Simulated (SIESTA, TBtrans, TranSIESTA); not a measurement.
# Transport through 2 layers of Rh in Fe(100), on the host's in-plane sites, part 4 of 4

How much does the conductance of 2 layers of Rh in Fe(100), on the host's in-plane sites change when one lead's moments are turned? The current runs along the third cell vector; the first and last atoms are layers of the leads.

SIESTA 5.4.2, TranSIESTA 5.4.2 and TBtrans 5.4.2; PBE, numerical atomic orbitals (SZP), PseudoDojo norm-conserving files converted to PSML; Green functions with half-infinite leads (the session's first sound run).

So far, conductance (G₀): step 4 (T(E) at 0 V, case parallel) 0.723.

## (6) The junction at zero bias, case antiparallel

This step: PBE, numerical atomic orbitals (SZP), PseudoDojo norm-conserving files converted to PSML; open system by non-equilibrium Green functions (TranSIESTA 5.4.2).

System of this step: 2 layers of Rh in Fe(100), on the host's in-plane sites, antiparallel. The cell holds 18 atoms: 16 Fe and 2 Rh. Its edges and angles: a = 2.830 Å, b = 2.830 Å, c = 26.147 Å, α = 90.0°, β = 90.0°, γ = 90.0°. Regions: left electrode layer, 6 atoms (6 Fe); scattering region, 6 atoms (4 Fe and 2 Rh); right electrode layer, 6 atoms (6 Fe). The structure's axis is c.

Changed here: antiparallel.

Input file DEV.fdf:

```
SystemLabel DEV
NumberOfAtoms 18
NumberOfSpecies 2
%block ChemicalSpeciesLabel
  1 26 Fe
  2 45 Rh
%endblock ChemicalSpeciesLabel
LatticeConstant 1.0 Ang
%block LatticeVectors
  2.830000 0.000000 0.000000
  0.000000 2.830000 0.000000
  0.000000 0.000000 26.147466
%endblock LatticeVectors
AtomicCoordinatesFormat Ang
%block AtomicCoordinatesAndAtomicSpecies
  0.000000 0.000000 0.707500 1
  1.415000 1.415000 2.122500 1
  0.000000 0.000000 3.537500 1
  1.415000 1.415000 4.952500 1
  0.000000 0.000000 6.367500 1
  1.415000 1.415000 7.782500 1
  0.000000 0.000000 9.197500 1
  1.415000 1.415000 10.612500 1
  0.000000 0.000000 12.196866 2
  1.415000 1.415000 13.950599 2
  0.000000 0.000000 15.534966 1
  1.415000 1.415000 16.949966 1
  0.000000 0.000000 18.364966 1
  1.415000 1.415000 19.779966 1
  0.000000 0.000000 21.194966 1
  1.415000 1.415000 22.609966 1
  0.000000 0.000000 24.024966 1
  1.415000 1.415000 25.439966 1
%endblock AtomicCoordinatesAndAtomicSpecies
%block DM.InitSpin
  1 2.50
  2 2.50
  3 2.50
  4 2.50
  5 2.50
  6 2.50
  7 2.50
  8 2.50
  11 -2.50
  12 -2.50
  13 -2.50
  14 -2.50
  15 -2.50
  16 -2.50
  17 -2.50
  18 -2.50
%endblock DM.InitSpin
XC.Functional GGA
XC.Authors PBE
PAO.BasisSize SZP
PAO.EnergyShift 0.01 Ry
PAO.SplitNorm 0.15
Mesh.Cutoff 300 Ry
ElectronicTemperature 300 K
Spin polarized
MaxSCFIterations 200
SCF.MustConverge true
SCF.DM.Tolerance 0.002
SCF.H.Tolerance 0.03 eV
TS.SCF.DM.Tolerance 0.0001
TS.SCF.H.Tolerance 2.205e-04 Ry
SCF.Mixer.Method Pulay
SCF.Mixer.Weight 0.05
SCF.Mixer.History 10
WriteMullikenPop 1
%block kgrid.MonkhorstPack
  10 0 0 0.0
  0 10 0 0.0
  0 0 2 0.0
%endblock kgrid.MonkhorstPack
%block TS.Elecs
  Left
  Right
%endblock TS.Elecs
%block TS.Elec.Left
  HS ELEC.TSHS
  DM-init bulk
  chemical-potential Left
  semi-inf-direction -A3
  electrode-position 1
  bulk true
  Eta 0.0001 eV
  Out-of-core true
  tbt.Out-of-core false
%endblock TS.Elec.Left
%block TS.Elec.Right
  HS ELECR.TSHS
  DM-init bulk
  chemical-potential Right
  semi-inf-direction +A3
  electrode-position end -1
  bulk true
  Eta 0.0001 eV
  Out-of-core true
  tbt.Out-of-core false
%endblock TS.Elec.Right
%block TS.ChemPots
  Left
  Right
%endblock TS.ChemPots
%block TS.ChemPot.Left
  mu V/2
  contour.eq
    begin
      C-Left
      T-Left
    end
%endblock TS.ChemPot.Left
%block TS.Contour.C-Left
  part circle
  from -110.0 eV + V/2 to -10 kT + V/2
  points 40
  method g-legendre
%endblock TS.Contour.C-Left
%block TS.Contour.T-Left
  part tail
  from prev to inf
  points 10
  method g-fermi
%endblock TS.Contour.T-Left
%block TS.ChemPot.Right
  mu -V/2
  contour.eq
    begin
      C-Right
      T-Right
    end
%endblock TS.ChemPot.Right
%block TS.Contour.C-Right
  part circle
  from -110.0 eV - V/2 to -10 kT - V/2
  points 40
  method g-legendre
%endblock TS.Contour.C-Right
%block TS.Contour.T-Right
  part tail
  from prev to inf
  points 10
  method g-fermi
%endblock TS.Contour.T-Right
TS.Elecs.Neglect.Principal true
TS.Contours.Eq.Pole 2.5 eV
%block TS.Contours.nEq
  neq
%endblock TS.Contours.nEq
%block TS.Contour.nEq.neq
  part line
  from -|V|/2 - 5 kT to |V|/2 + 5 kT
  delta 0.02 eV
  method mid-rule
%endblock TS.Contour.nEq.neq
Diag.ParallelOverK true
SaveElectrostaticPotential true
DM.UseSaveDM true
SolutionMethod transiesta
TS.Voltage 0 eV
TS.SCF.dQ.Converge false
TS.Contours.nEq.Eta 0.005 eV
```

Launch:

```
$ OMP_NUM_THREADS=1 mpirun -n 4 siesta DEV.fdf > antiparallel.scf0.out
```

Log:

```text
[...]
initatomlists: Number of atoms, orbitals, and projectors:     18   234   324
siesta: k-grid: Number of k-points = 116
ts: Voltage                                         =    0.0000 Volts
Attempting to read DM, EDM from TSDE file... Failed...
Attempting to read DM from file... Failed...
InitMesh: MESH = 30 x 30 x 288 = 259200
[...]
iscf     Eharris(eV)        E_KS(eV)     FreeEng(eV)     dDmax    Ef(eV) dHmax(eV)
[...]
ts-scf:   30   -77543.321359   -77543.313547   -77543.313547  0.000353 -3.903243  0.024233
[...]
ts-scf:   32   -77543.277771   -77543.296061   -77543.296061  0.000206 -3.903243  0.005157
ts-q:    97.627    95.568     0.413    95.568     0.413  0.197E-01  0.108E-05
ts-scf:   33   -77543.302374   -77543.299208   -77543.299208  0.000023 -3.903243  0.001087
[...]
SCF Convergence by DM+H criterion
max |DM_out - DM_in|         :     0.0000229888
max |H_out - H_in|      (eV) :     0.0010867191
     Q(TS) - Q(dev)          :     0.0197347641
SCF cycle converged after 33 iterations
Total charge                  [Q]  :    145.00987    145.00987    290.01973
Excess charge                [dQ]  :  1.97348E-02
siesta:         Total =  -60928.689592
siesta:         Fermi =      -3.903243
Job completed
```

Wall time 6.6 min (4 MPI ranks of Arm Neoverse V1, shared host); peak memory 0.97 GiB.

This step gave:

- orbitals: 234
- excess charge of the open region: 0.0197 e

Mulliken moment by atom:

```csv
atom,Mulliken moment (μB)
Fe1,2.14
Fe2,2.14
Fe3,2.14
Fe4,2.14
Fe5,2.17
Fe6,2.22
Fe7,2.56
Fe8,2.90
Rh9,0.44
Rh10,-0.44
Fe11,-2.90
Fe12,-2.56
Fe13,-2.22
Fe14,-2.17
Fe15,-2.14
Fe16,-2.14
Fe17,-2.14
Fe18,-2.14
```

The open region is not held to a fixed charge; it ends 0.020 electron over neutrality, which is small. The largest force on an atom between the electrode layers and over 3 Å from them is 1.3 eV/Å, so this geometry lies well off its minimum at this level.

## (7) T(E) at 0 V, case antiparallel

This step: PBE, numerical atomic orbitals (SZP), PseudoDojo norm-conserving files converted to PSML; open system by non-equilibrium Green functions (TBtrans 5.4.2).

Input file TBT.fdf:

```
TS.Voltage 0 eV
%block TBT.k
  18 0 0 0.0
  0 18 0 0.0
  0 0 1 0.0
%endblock TBT.k
%block TBT.Contour.line
  from -1.02 eV to 1.02 eV
  delta 0.04 eV
  method mid-rule
%endblock TBT.Contour.line
TBT.T.Bulk true
TBT.DOS.Gf true
TBT.T.Eig 0
TBT.Elecs.Eta 0.0001 eV
%include DEV.fdf
```

Launch:

```
$ OMP_NUM_THREADS=1 mpirun -n 4 tbtrans TBT.fdf > antiparallel.tbt0.out
```

Log:

```text
[set-up: chosen lines alone; mixer, timer, moment and ruler lines and repeats of a warning are left out throughout]
                           *  WELCOME TO TBtrans  *
reinit: Reading from file TBT.fdf
reinit: System Label: DEV
tbt: Number of transport k-points = 164
tbt: Electronic temperature (reference)             =  300.0000 K
tbt: No applied bias
tbt:           >> Electrodes <<
tbt: >> Left
tbt:   Chemical shift                               =    0.000000 eV
tbt:   Electronic temperature                       =  300.000000 K
[...]
Left principal cell is perfect!
 Right principal cell is perfect!
Region (6): [A]-device
  [ 7 -- 12 ]
  [ 1 -- 6 ]
  [ 7 -- 10 ]
  [ 13 -- 18 ]
  [ 9 -- 12 ]
Region (3): [TRI] device region
tbt: [memory] sum of electrode and sparse: 5.890 MB
tbt: Estimated file size of DEV.TBT_UP.nc: 7.572 MB
[...]
Currents (ensure entire Fermi function window):
Left -> Right, V [V] / I [A]:  0.00000     V /  0.00000     A
Left -> Right, V [V] / P [W]:  0.00000     V /  0.00000     W
[...]
tbt: Estimated file size of DEV.TBT_DN.nc: 7.572 MB
[...]
Currents (ensure entire Fermi function window):
Left -> Right, V [V] / I [A]:  0.00000     V /  0.00000     A
Left -> Right, V [V] / P [W]:  0.00000     V /  0.00000     W
```

The job ended after 3.3 min (4 MPI ranks; peak memory 0.3 GiB).

This step gave:

```
transmission of spin up   : 0.2409
transmission of spin down : 0.2409
conductance               : 0.2415 G₀
conductance per area      : 2.34e14 S/m²
thermopower               : 14.70 μV/K
```

Each spin. Transmission, up = down against energy, zero at the Fermi level:

```csv
energy (eV),"transmission, up = down"
-1.000,0.456
-0.960,0.501
-0.880,0.652
-0.840,0.689
-0.800,0.727
-0.720,0.727
-0.680,0.719
-0.640,0.704
-0.560,0.744
-0.520,0.714
-0.440,0.571
-0.400,0.473
-0.360,0.456
-0.280,0.406
-0.240,0.379
-0.200,0.360
-0.120,0.296
-0.080,0.281
-0.040,0.262
0.000,0.241
0.040,0.223
0.080,0.202
0.120,0.186
0.200,0.154
0.240,0.144
0.280,0.134
0.360,0.141
0.400,0.158
0.440,0.177
0.520,0.190
0.560,0.203
0.640,0.224
0.680,0.236
0.720,0.262
0.800,0.305
0.840,0.320
0.880,0.370
0.960,0.448
1.000,0.452
```

The conductance is 0.242 G0, 0.33 times that of the case parallel. Per area that is a resistance of 0.00428 Ω µm².

## (8) Magnetoresistance

This step: magnetoresistance from the two alignments (SIESTA post-processed).

The two alignments give the magnetoresistance, (G parallel − G antiparallel) / G antiparallel.

This step gave:

- conductance, parallel: 0.7225 G₀
- conductance, antiparallel: 0.2415 G₀
- magnetoresistance: 199.1 %

## (9) Results

- conductance, parallel: 0.723 G₀
- conductance, antiparallel: 0.242 G₀
- magnetoresistance: 199 %

What this shows: Turning one lead's moments takes the conductance from 0.723 to 0.242 G0, a magnetoresistance of (0.7225 − 0.2415) / 0.2415 = 199 %. In the case parallel the junction passes 53 % of what the lead's channels allow. Its spin polarisation (up − down)/(up + down) at the Fermi level is 69 %, and it runs from 68 to 70 % within 0.08 eV. The geometry stands as built, unrelaxed; at zero bias the first case bears forces up to 0.99 eV/Å on atoms away from the electrode layers. The transverse mesh and the energy step were not refined, so the conductance is not shown to be converged. TranSIESTA warns that the electrodes have fewer than the 20 k-points along the current that it recommends. The film keeps the host's in-plane lattice and layer stacking, a strained phase that need not be stable. On a (100) face fcc and bcc stackings are joined by the ratio c/a, 1 for bcc and 1.41 for fcc; the thickest film has 1.24. Moments are collinear throughout. Of the session's 8 records, 1 is not shown: repeated electrode runs and relaxations, cycles of the same form as earlier ones, some side tests of settings, or summaries that rest on unsound runs.

[Logs are printed without paths, hosts, clocks, repeated set-up lines and the standing remarks that a program may print on its own settings, such as how far it seeks lower states.]

[Hosts, paths, dates, database ids (printed as entryN), source tags and the programs' standing remarks are cut or masked in the printed files.]

[The hand estimate by Mott's formula is printed only where it lies within 25 % of the full integral.]
